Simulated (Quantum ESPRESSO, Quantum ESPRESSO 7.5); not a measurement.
## 1T-SnS2, 2 layers, AA stacking: a series in biaxial strain

What law, if any, do the results for 1T-SnS2, 2 layers, AA stacking follow against biaxial strain?

Calculated with Quantum ESPRESSO 7.5; plane-wave DFT, PBE, GBRV ultrasoft pseudopotentials (geometry by pw.x at PBE-D3(BJ), GBRV ultrasoft).

## Step 1: Starting point

The cell holds 6 atoms: 4 S and 2 Sn. Cell: a = 3.700 Å, b = 3.700 Å, c = 21.830 Å, α = 90.0°, β = 90.0°, γ = 120.0°. It derives from SnS2. Vacuum lies along c.

As a file:

```cif
data_structure
_symmetry_space_group_name_H-M 'P 1'
_symmetry_Int_Tables_number 1
_cell_length_a 3.7000
_cell_length_b 3.7000
_cell_length_c 21.8303
_cell_angle_alpha 90.000
_cell_angle_beta 90.000
_cell_angle_gamma 120.000
_cell_volume 258.82
loop_
_atom_site_label
_atom_site_type_symbol
_atom_site_fract_x
_atom_site_fract_y
_atom_site_fract_z
_atom_site_occupancy
S1 S 0.66667 0.33333 0.34356 1
Sn2 Sn 0.00000 0.00000 0.38513 1
S3 S 0.33333 0.66667 0.42671 1
S4 S 0.66667 0.33333 0.57329 1
Sn5 Sn 0.00000 0.00000 0.61487 1
S6 S 0.33333 0.66667 0.65644 1
```

Set-up: Cell and atoms are first relaxed with a D3(BJ) correction; each strained cell is then held and the atoms relax in it. A periodic run with 15 Å of vacuum in the starting cell gives the vacuum levels, and bands follow along a path.

Members -2, -1, 0, 1 and 2 took the same steps and show in the table alone.

## Step 2: Variable-cell relaxation of the reference

What the set-up leaves free in this member is relaxed.

ref.relax.in

```
&control
  prefix = 'ref.relax'
  outdir = './out'
  pseudo_dir = './pseudo'
  nstep = 80
  forc_conv_thr = 0.0004
  calculation = 'vc-relax'
  etot_conv_thr = 1e-06
/
&system
  ibrav = 0
  nat = 6
  ntyp = 2
  ecutwfc = 50
  ecutrho = 250
  vdw_corr = 'grimme-d3'
  dftd3_version = 4
  occupations = 'smearing'
  smearing = 'fd'
  degauss = 0.004
/
&electrons
  conv_thr = 1e-09
  mixing_beta = 0.4
  electron_maxstep = 120
  mixing_mode = 'plain'
/
&ions
/
&cell
  cell_dofree = '2Dxy'
  press_conv_thr = 0.3
/
ATOMIC_SPECIES
  S   32.0600  s_pbe_v1.4.uspp.F.UPF
  Sn  118.7100  sn_pbe_v1.4.uspp.F.UPF
CELL_PARAMETERS angstrom
  3.70000000000000 0.00000000000000 0.00000000000000
  -1.85000000000000 3.20429399400242 0.00000000000000
  0.00000000000000 0.00000000000000 21.83033368530590
ATOMIC_POSITIONS crystal
  S   0.666666666700 0.333333333300 0.343558651375
  Sn  0.000000000000 0.000000000000 0.385133069541
  S   0.333333333300 0.666666666700 0.426707487707
  S   0.666666666700 0.333333333300 0.573292512293
  Sn  0.000000000000 0.000000000000 0.614866930459
  S   0.333333333300 0.666666666700 0.656441348625
K_POINTS automatic
  12 12 1 0 0 0
```

Started as:

```console
$ OMP_NUM_THREADS=1 mpirun -n 4 pw.x -nk 4 -in ref.relax.in > ref.relax.out
```

What it wrote:

```text
Program PWSCF v.7.5 starts
[citation notice left out]

     Parallel version (MPI & OpenMP), running on       4 processor cores
     Number of MPI processes:                 4
     Threads/MPI process:                     1

     MPI processes distributed on     1 nodes
[...]
Current dimensions of program PWSCF are:
     Max number of different atomic species (ntypx) = 10
     Max number of k-points (npk) =  40000
     Max angular momentum in pseudopotentials (lmaxx) =  4
     Message from routine setup:
     using ibrav=0 with symmetry is DISCOURAGED, use correct ibrav instead

     K-points division:     npool     =       4
     Subspace diagonalization in iterative solution of the eigenvalue problem:
     a serial algorithm will be used

     G-vector sticks info
     --------------------
     sticks:   dense  smooth     PW     G-vecs:    dense   smooth      PW
     Sum         847     673    199               116757    83525   13415

     Using Slab Decomposition

     bravais-lattice index     =            0
     lattice parameter (alat)  =       6.9920  a.u.
     unit-cell volume          =    1746.5903 (a.u.)^3
     number of atoms/cell      =            6
     number of atomic types    =            2
     number of electrons       =        52.00
     number of Kohn-Sham states=           31
     kinetic-energy cutoff     =      50.0000  Ry
     charge density cutoff     =     250.0000  Ry
     scf convergence threshold =      1.0E-09
     mixing beta               =       0.4000
     number of iterations used =            8  plain     mixing
     energy convergence thresh.=      1.0E-06
     force convergence thresh. =      4.0E-04
     press convergence thresh. =      3.0E-01
     Exchange-correlation=  SLA  PW   PBX  PBC
                           (   1   4   3   4   0   0   0)
     nstep                     =           80

     celldm(1)=   6.991987  celldm(2)=   0.000000  celldm(3)=   0.000000
     celldm(4)=   0.000000  celldm(5)=   0.000000  celldm(6)=   0.000000

     crystal axes: (cart. coord. in units of alat)
               a(1) = (   1.000000   0.000000   0.000000 )
               a(2) = (  -0.500000   0.866025   0.000000 )
               a(3) = (   0.000000   0.000000   5.900090 )

     reciprocal axes: (cart. coord. in units 2 pi/alat)
               b(1) = (  1.000000  0.577350 -0.000000 )
               b(2) = (  0.000000  1.154701  0.000000 )
               b(3) = (  0.000000 -0.000000  0.169489 )

     PseudoPot. # 1 for S  read from file:
     ./pseudo/s_pbe_v1.4.uspp.F.UPF
     Pseudo is Ultrasoft + core correction, Zval =  6.0
     Generated by new atomic code, or converted to UPF format
     Using radial grid of  907 points,  6 beta functions with:
                l(1) =   0
                l(2) =   0
                l(3) =   1
                l(4) =   1
                l(5) =   2
                l(6) =   2
     Q(r) pseudized with  8 coefficients,  rinner =    1.300   1.300   1.300
                                                       1.300   1.300

     PseudoPot. # 2 for Sn read from file:
     ./pseudo/sn_pbe_v1.4.uspp.F.UPF
     Pseudo is Ultrasoft + core correction, Zval = 14.0
     Generated by new atomic code, or converted to UPF format
     Using radial grid of  891 points,  6 beta functions with:
                l(1) =   0
                l(2) =   0
                l(3) =   1
                l(4) =   1
                l(5) =   2
                l(6) =   2
     Q(r) pseudized with  8 coefficients,  rinner =    1.350   1.350   1.350
                                                       1.350   1.350

     atomic species   valence    mass     pseudopotential
     S                 6.00    32.06000     S ( 1.00)
     Sn               14.00   118.71000     Sn( 1.00)

     12 Sym. Ops., with inversion, found

   Cartesian axes

     site n.     atom                  positions (alat units)
         1        S      tau(   1) = (   0.5000000   0.2886751   2.0270270  )
         2        Sn     tau(   2) = (   0.0000000   0.0000000   2.2723198  )
         3        S      tau(   3) = (  -0.0000000   0.5773503   2.5176127  )
         4        S      tau(   4) = (   0.5000000   0.2886751   3.3824775  )
         5        Sn     tau(   5) = (   0.0000000   0.0000000   3.6277703  )
         6        S      tau(   6) = (  -0.0000000   0.5773503   3.8730632  )

     --------------------------------------------
     DFT-D3 Dispersion Correction (3-body terms):
     --------------------------------------------
       Reference C6 values for interpolation:

         atom   Coordination number   C6
         S          0.000           268.01
         S          0.995           261.99
         S          1.990           251.62
         Sn         0.000          1255.14
         Sn         0.951          1084.09
         Sn         1.950          1010.83
         Sn         2.926           818.29
         Sn         3.912           672.20

       Values used:

         atom   Coordination number  R0_AB[au]  C6      C8
         S          4.253            3.128    251.62  12327.25
         Sn         7.165            3.957    672.20  84369.06
         S          4.295            3.128    251.62  12327.25
         S          4.295            3.128    251.62  12327.25
         Sn         7.165            3.957    672.20  84369.06
         S          4.253            3.128    251.62  12327.25

         Molecular C6 ( Ry / a.u.^6 ) =     13276.96

     number of k points=    19  Fermi-Dirac smearing, width (Ry)=  0.0040
                       cart. coord. in units 2pi/alat
        k(    1) = (   0.0000000   0.0000000   0.0000000), wk =   0.0138889
        k(    2) = (   0.0000000   0.0962250   0.0000000), wk =   0.0833333
        k(    3) = (   0.0000000   0.1924501   0.0000000), wk =   0.0833333
        k(    4) = (   0.0000000   0.2886751   0.0000000), wk =   0.0833333
        k(    5) = (   0.0000000   0.3849002   0.0000000), wk =   0.0833333
        k(    6) = (   0.0000000   0.4811252   0.0000000), wk =   0.0833333
        k(    7) = (   0.0000000  -0.5773503   0.0000000), wk =   0.0416667
        k(    8) = (   0.0833333   0.1443376   0.0000000), wk =   0.0833333
        k(    9) = (   0.0833333   0.2405626   0.0000000), wk =   0.1666667
        k(   10) = (   0.0833333   0.3367877   0.0000000), wk =   0.1666667
[...]
k(   19) = (   0.3333333   0.5773503   0.0000000), wk =   0.0277778

     Dense  grid:   116757 G-vectors     FFT dimensions: (  36,  36, 216)

     Smooth grid:    83525 G-vectors     FFT dimensions: (  32,  32, 192)
[...]
0.00048491  -0.00000000   0.00000000           71.33       -0.00        0.00
  -0.00000000   0.00048491   0.00000000           -0.00       71.33        0.00
  -0.00000000  -0.00000000   0.00051102           -0.00       -0.00       75.17

     Energy error            =      3.0E-01 Ry
     Gradient error          =      1.3E-01 Ry/Bohr
     Cell gradient error     =      7.1E+01 kbar

     number of scf cycles    =   2
     number of bfgs steps    =   1

     enthalpy           old  =    -414.6439036383 Ry
     enthalpy           new  =    -414.9441708701 Ry

     CASE: enthalpy          _new < enthalpy          _old

     new trust radius        =       0.2478984914 bohr
     new conv_thr            =       0.0000000010 Ry

     new unit-cell volume =   1969.76180 a.u.^3 (   291.88858 Ang^3 )
     density =      2.08022 g/cm^3

CELL_PARAMETERS (angstrom)
   3.929280670   0.000000000   0.000000000
  -1.964640335   3.402856879   0.000000000
   0.000000000   0.000000000  21.830333685

ATOMIC_POSITIONS (crystal)
S                0.6666666667        0.3333333333        0.3317669831
Sn               0.0000000000        0.0000000000        0.3852290174
S                0.3333333333        0.6666666667        0.4385041048
S                0.6666666667        0.3333333333        0.5614958952
Sn               0.0000000000        0.0000000000        0.6147709826
S                0.3333333333        0.6666666667        0.6682330169

[...]
NEW-OLD atomic charge density approx. for the potential
     New effective cutoffs (rho, wfc):  248.97   49.89

     Check: negative core charge=   -0.000001

     negative rho (up, down):  4.202E-04 0.000E+00

     total cpu time spent up to now is      118.6 secs

     per-process dynamical memory:   124.5 Mb

     Self-consistent Calculation

     iteration #  1     ecut=    50.00 Ry     beta= 0.40
     Davidson diagonalization with overlap
     c_bands:  1 eigenvalues not converged
     c_bands:  1 eigenvalues not converged
     ethr =  1.00E-06,  avg # of iterations = 17.2

     negative rho (up, down):  3.923E-04 0.000E+00

     total cpu time spent up to now is      130.7 secs

     total energy              =    -415.05883285 Ry
     estimated scf accuracy    <       0.00831947 Ry

[...]
iteration # 13     ecut=    50.00 Ry     beta= 0.40
[...]
negative rho (up, down):  3.742E-04 0.000E+00

[...]
End of self-consistent calculation

[...]
the Fermi energy is     0.2251 ev

!    total energy              =    -415.06031502 Ry
     estimated scf accuracy    <          2.0E-12 Ry
     smearing contrib. (-TS)   =      -0.00004839 Ry
     internal energy E=F+TS    =    -415.06026663 Ry

     The total energy is F=E-TS. E is the sum of the following terms:
     one-electron contribution =   -1777.61162138 Ry
     hartree contribution      =     905.52979226 Ry
     xc contribution           =    -120.02445959 Ry
     ewald contribution        =     577.16128621 Ry
     DFT-D3 Dispersion         =      -0.11526414 Ry

     convergence has been achieved in  13 iterations

     negative rho (up, down):  3.742E-04 0.000E+00

     Forces acting on atoms (cartesian axes, Ry/au):

     atom    1 type  1   force =    -0.00000000   -0.00000000   -0.06599506
     atom    2 type  2   force =    -0.00000000    0.00000000   -0.00040654
     atom    3 type  1   force =    -0.00000000    0.00000000    0.06653770
     atom    4 type  1   force =     0.00000000   -0.00000000   -0.06653770
     atom    5 type  2   force =    -0.00000000   -0.00000000    0.00040654
     atom    6 type  1   force =     0.00000000    0.00000000    0.06599506

     Total force =     0.132535     Total SCF correction =     0.000004

     Computing stress (Cartesian axis) and pressure

     negative rho (up, down):  3.742E-04 0.000E+00
          total   stress  (Ry/bohr**3)                   (kbar)     P=       12.80
  -0.00000351   0.00000000   0.00000000           -0.52        0.00        0.00
   0.00000000  -0.00000351   0.00000000            0.00       -0.52        0.00
   0.00000000   0.00000000   0.00026800            0.00        0.00       39.42

     Energy error            =      1.2E-01 Ry
     Gradient error          =      6.7E-02 Ry/Bohr
     Cell gradient error     =      5.2E-01 kbar

     number of scf cycles    =   3
     number of bfgs steps    =   2

     enthalpy           old  =    -414.9441708701 Ry
     enthalpy           new  =    -415.0603150183 Ry

     CASE: enthalpy          _new < enthalpy          _old

     new trust radius        =       0.1917680349 bohr
     new conv_thr            =       0.0000000010 Ry

     new unit-cell volume =   2002.51548 a.u.^3 (   296.74218 Ang^3 )
     density =      2.04620 g/cm^3

CELL_PARAMETERS (angstrom)
   3.961814507   0.000000000   0.000000000
  -1.980907253   3.431032008   0.000000000
   0.000000000   0.000000000  21.830333685

ATOMIC_POSITIONS (crystal)
S                0.6666666667        0.3333333333        0.3271393567
Sn               0.0000000000        0.0000000000        0.3852266513
S                0.3333333333        0.6666666667        0.4431526492
S                0.6666666667        0.3333333333        0.5568473508
Sn              -0.0000000000        0.0000000000        0.6147733487
S                0.3333333333        0.6666666667        0.6728606433

[...]
NEW-OLD atomic charge density approx. for the potential
     New effective cutoffs (rho, wfc):  248.92   49.88

     negative rho (up, down):  3.802E-04 0.000E+00

     total cpu time spent up to now is      178.3 secs

     per-process dynamical memory:   124.5 Mb

[...]
!    total energy              =    -415.09408620 Ry
[...]
Total force =     0.062381     Total SCF correction =     0.000092
[...]
number of bfgs steps    =   3
[...]
new trust radius        =       0.1344727624 bohr
[...]
!    total energy              =    -415.10692822 Ry
[...]
Total force =     0.022515     Total SCF correction =     0.000054
[...]
number of bfgs steps    =   4
[...]
new trust radius        =       0.1268354087 bohr
[...]
!    total energy              =    -415.11878153 Ry
[...]
Total force =     0.011585     Total SCF correction =     0.000021
[...]
number of bfgs steps    =   5
[...]
new trust radius        =       0.2052189009 bohr
[...]
!    total energy              =    -415.15952624 Ry
[...]
Total force =     0.021356     Total SCF correction =     0.000062
[...]
number of bfgs steps    =  15
[...]
new trust radius        =       0.2298911694 bohr
[...]
!    total energy              =    -415.16231128 Ry
[...]
Total force =     0.017299     Total SCF correction =     0.000032
[...]
number of bfgs steps    =  16
[...]
new trust radius        =       0.2013266773 bohr
[...]
Self-consistent Calculation

     iteration #  1     ecut=    50.00 Ry     beta= 0.40
     Davidson diagonalization with overlap
     c_bands:  1 eigenvalues not converged
     c_bands:  1 eigenvalues not converged
     c_bands:  1 eigenvalues not converged
     ethr =  1.00E-06,  avg # of iterations = 18.6

     negative rho (up, down):  1.095E-04 0.000E+00

     total cpu time spent up to now is      935.8 secs

     total energy              =    -415.07305016 Ry
     estimated scf accuracy    <       0.18465551 Ry

     iteration #  2     ecut=    50.00 Ry     beta= 0.40
[...]
negative rho (u
[key lines of the parts left out:]
the Fermi energy is     1.1073 ev
convergence has been achieved in  15 iterations
```

The job ended after 20 min (4 MPI ranks of Arm Neoverse V1, shared host; peak memory 1 GiB; 81 min of CPU time).

The steps of the relaxation:

| step | energy less that of the first step (eV) | largest force (eV/Å) | volume (Å³) |
| --- | --- | --- | --- |
| 1 | 0.0000 | 6.1404 | 258.82 |
| 2 | -4.0853 | 3.3778 | 278.68 |
| 3 | -5.6656 | 1.7108 | 291.89 |
| 4 | -6.1250 | 0.8098 | 296.74 |
| 5 | -6.2998 | 0.2929 | 295.79 |
| 6 | -6.4610 | 0.1776 | 289.95 |
| 7 | -6.6642 | 0.6458 | 276.65 |
| 8 | -6.8243 | 0.6783 | 262.58 |
| 9 | -6.8759 | 0.2359 | 257.31 |
| 10 | -6.8814 | 0.2174 | 258.44 |
| 11 | -6.8885 | 0.2080 | 259.04 |
| 12 | -6.9004 | 0.2305 | 259.43 |
| 13 | -6.9191 | 0.2804 | 259.55 |
| 14 | -6.9442 | 0.3220 | 259.32 |
| 15 | -6.9767 | 0.3492 | 258.54 |
| 16 | -7.0154 | 0.3428 | 257.02 |
| 17 | -7.0533 | 0.2691 | 254.31 |
| 18 | -7.0673 | 0.1102 | 251.99 |
| 19 | -7.0681 | 0.0348 | 251.61 |
| 20 | -7.0682 | 0.0065 | 251.60 |
| 21 | -7.0682 | 0.0034 | 251.62 |
| 22 | -7.0462 | 0.0034 | 251.62 |

| cell as run | before | after | change |
| --- | --- | --- | --- |
| a (Å) | 3.700 | 3.648 | -1.4 % |
| b (Å) | 3.700 | 3.648 | -1.4 % |

The atoms that moved most (Å, along periodic axes as changes of fractional coordinates times the final cell, across vacuum about the mean position):

| atom | dx | dy | dz | length |
| --- | --- | --- | --- | --- |
| S6 | 0.000 | 0.000 | 1.017 | 1.017 |
| S1 | 0.000 | 0.000 | -1.017 | 1.017 |
| Sn5 | 0.000 | 0.000 | 0.435 | 0.435 |
| Sn2 | 0.000 | 0.000 | -0.435 | 0.435 |
| S4 | 0.000 | 0.000 | -0.145 | 0.145 |
| S3 | 0.000 | 0.000 | 0.145 | 0.145 |

The relaxed structure:

```cif
data_structure
_symmetry_space_group_name_H-M 'P 1'
_symmetry_Int_Tables_number 1
_cell_length_a 3.6482
_cell_length_b 3.6482
_cell_length_c 21.8303
_cell_angle_alpha 90.000
_cell_angle_beta 90.000
_cell_angle_gamma 120.000
_cell_volume 251.62
loop_
_atom_site_label
_atom_site_type_symbol
_atom_site_fract_x
_atom_site_fract_y
_atom_site_fract_z
_atom_site_occupancy
S1 S 0.66667 0.33333 0.29697 1
Sn2 Sn 0.00000 0.00000 0.36520 1
S3 S 0.33333 0.66667 0.43333 1
S4 S 0.66667 0.33333 0.56667 1
Sn5 Sn 0.00000 0.00000 0.63480 1
S6 S 0.33333 0.66667 0.70303 1
```

 The last row is no step: it is a fresh SCF in the final cell with a new plane-wave basis, +22 meV from the row before, a sign that the cell is biased by the basis (Pulay stress).

This step gave:

```
free energy  : -5648.5639 eV
Fermi energy : 1.174 eV
```

[end of part 1 of 7]

[Logs are printed without paths, hosts, clocks, repeated set-up lines and the standing remarks that a program may print on its own settings, such as how far it seeks lower states.]

[Hosts, paths, dates, database ids (printed as entryN), source tags and the programs' standing remarks are cut or masked in the printed files.]

[Maps of the electrostatic potential energy from the unnamed code leave out the sawtooth potential of an applied field or a dipole correction, so their vacuum need not be flat; planar profiles and work functions include it.]
